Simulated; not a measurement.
## LuAlH6 (built on the sites of a database entry of LaAlH6), mode at Γ of 298.1i cm⁻¹, pattern of space group no. 148: energy from the parent against largest atomic shift, fitted and tested on a withheld row

System: LuAlH6 (built on the sites of a database entry of LaAlH6), mode at Γ of 298.1i cm⁻¹, pattern of space group no. 148, 1 Lu, 1 Al and 6 H in the cell. Cell as run: a = 3.974, b = 3.974, c = 3.974 Å, angles 98.4, 98.4, 98.4°, 8 atoms. From the study “What LuAlH6 (built on the sites of a database entry of LaAlH6) distorts into”.

Method: DFT LDA, scalar-relativistic, plane waves, PAW. Settings shared by all rows: cutoff 420 eV, 6×6×6 k-mesh. Each path keeps the symmetry of its pattern, so a lower phase may lie along a pattern not tried. Spin-orbit coupling is left out, which can matter for the heavy elements here. The starting cell was built on a prototype and not taken from a measurement, so the phase need not exist.

Computed values, one withheld:

```tsv
largest atomic shift (Å)	energy from the parent (meV/atom)
0	0.00
0.04	-0.20
0.08	?
0.14	-2.06
0.22	-3.82
0.32	-3.35
0.45	9.22
```

**Question.** Fit the rows given and predict the energy from the parent at largest atomic shift = 0.08 Å.

**Law.** Measured from the parent, where it is zero, the energy is expanded in even powers of the amplitude, as for a mode whose two signs are alike. In symbols, E = c2 u² + c4 u⁴ + c6 u⁶, with energy from the parent in meV/atom.

**Fit.** Least squares on 5 rows gives c2 = -122.94, c4 = 931.586 and c6 = -492.004.

```tsv
largest atomic shift (Å)	computed	fit	computed − fit
0.04	-0.20	-0.194	-0.006
0.14	-2.06	-2.055	-0.005
0.22	-3.82	-3.824	0.004
0.32	-3.35	-3.349	-0.001
0.45	9.22	9.220	0.000
```

The quadratic term is negative, so the parent is unstable along this mode; the fit's minimum lies at u = 0.264 Å, 4.21 meV/atom down.

**Prediction.** At largest atomic shift = 0.08 Å the law predicts -0.749 meV/atom. The computed value is -0.75 meV/atom, within one unit of its last digit of the prediction. The row lies between fitted rows, so this is an interpolation. The miss is of the size of the rounding of the printed values.

Measured cost of this study's runs, whether or not they are used above (LDA, LuAlH6, 8 atoms, k-mesh 6×6×6, cutoff 420 eV), all on 8 threads of Intel Xeon 6975P-C (Granite Rapids), shared host:

| run | q-mesh | runs | wall time |
| --- | --- | --- | --- |
| SCF | – | 9 | 0.43 to 0.54 s each |
| cell relaxation | – | 3 | 0.77 to 2.3 s each |
| DFPT phonons and Raman tensors | – | 1 | 57 s |
| DFPT phonons | 3×3×3 | 1 | 90 s |

[Logs are printed without paths, hosts, clocks, repeated set-up lines and the standing remarks that a program may print on its own settings, such as how far it seeks lower states.]

[Hosts, paths, dates, database ids (printed as entryN), source tags and the programs' standing remarks are cut or masked in the printed files.]
